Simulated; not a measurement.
InAs wire along [111], 14 atoms a period, H-terminated: electronic bands.

Method: DFT r2SCAN, plane waves, PAW; bands of a perfect wire at the PBE geometry; PAW set soft_1. Settings: cutoff 500 eV, 1×1×6 k-mesh, Fermi-Dirac occupations, smearing width 0.05 eV, PAW set soft 1. The program's warnings: k point list ram cut.

Electronic bands along the path, in eV, zero at the Fermi level; v1 is the highest filled band, c1 the lowest empty one:

| point | v4 | v3 | v2 | v1 | c1 | c2 | c3 | c4 |
| --- | --- | --- | --- | --- | --- | --- | --- | --- |
| Γ | -2.03 | -1.73 | -1.73 | -1.59 | 1.63 | 2.34 | 2.35 | 2.44 |
| halfway | -1.96 | -1.78 | -1.71 | -1.71 | 1.63 | 2.12 | 2.12 | 2.37 |
| Z | -1.93 | -1.93 | -1.69 | -1.69 | 1.65 | 2.05 | 2.05 | 2.19 |

**Question.** What does this show?

On this path the gap is direct, 3.22 eV, with the valence top at Γ and the conduction bottom at Γ. The 214 valence electrons fill 107 bands exactly, which allows a gap.

Run time: 16 min on 4 threads of Arm Neoverse V2, shared host (SCF and bands, r2SCAN, In7As7H18, 32 atoms, k-mesh 1×1×6, cutoff 500 eV).

[Hosts, paths, dates, database ids (printed as entryN), source tags and the programs' standing remarks are cut or masked in the printed files.]
